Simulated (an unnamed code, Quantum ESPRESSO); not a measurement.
# Calculated records

Complex bands of TiO2, fluorite type, lattice constant set to 4.588 Å. It takes space group Fm-3m (No. 225, cubic). The conventional cell has a = 4.588 Å, b = 4.588 Å, c = 4.588 Å, α = 90.00°, β = 90.00°, γ = 90.00°. Nearest to Ti lie 8 O at 1.99 Å. Nearest to O lie 4 Ti at 1.99 Å. Farther neighbours and most contacts between anions are not listed. The calculation used plane-wave DFT, PBE, GBRV ultrasoft pseudopotentials (and 2 further levels or steps) in Quantum ESPRESSO 7.5 and the unnamed code, with cutoff 40 Ry, fixed occupations, nbnd 28, SCF threshold 1.00e-9 Ry, gbrv-pbe-1.5 potentials, 8×8×6 k-mesh in one of its runs. The gap on the SCF mesh is 1.24 eV, the smallest κ at mid-gap among the four k points, at the zone centre is 0.164 Å⁻¹ and the peak of the smallest κ in the stop band at the zone centre is 0.167 Å⁻¹. The peak of the smallest κ in the stop band at (1/2, 0) is 0.412 Å⁻¹ and the peak of the smallest κ in the stop band at (1/2, 1/2) is 0.519 Å⁻¹. The peak of the smallest κ in the stop band at (1/4, 0) is 0.243 Å⁻¹ and the energy of the peak at the zone centre, over the highest filled level is 0.69 eV. The peak at the zone centre by the unnamed code is 0.167 Å⁻¹. With a gap of 1.24 eV on the mesh, the smallest κ at mid-gap among the four k points, at the zone centre is 0.164 Å⁻¹ (PBE, GBRV ultrasoft). For a barrier with the Fermi level at mid-gap the slowest state found, at the zone centre, loses a factor of ten in probability every 7.0 Å or so. The structure was built from a prototype and need not be the compound's stable phase. The gap holds only 5 points of the energy grid, so peaks are resolved roughly. A semilocal gap is too small, often by a third to a half and by more in narrow-gap crystals, so real barriers decay faster.

Wall times in the study that this comes from, which may hold more runs than are used here (PBE, TiO2, 6 atoms), on shared hosts:

| program | run | k-mesh | cutoff | hardware | wall time |
| --- | --- | --- | --- | --- | --- |
| unnamed code | SCF and transmission | 8×8×6 | 420 eV | 2 threads of AMD EPYC 7R43 (Zen 3) | 12 s |

Each time is that of one step. Some steps read the files of earlier runs, which need not all be listed here.

[Hosts, paths, dates, database ids (printed as entryN), source tags and the programs' standing remarks are cut or masked in the printed files.]

[Maps of the electrostatic potential energy from the unnamed code leave out the sawtooth potential of an applied field or a dipole correction, so their vacuum need not be flat; planar profiles and work functions include it.]
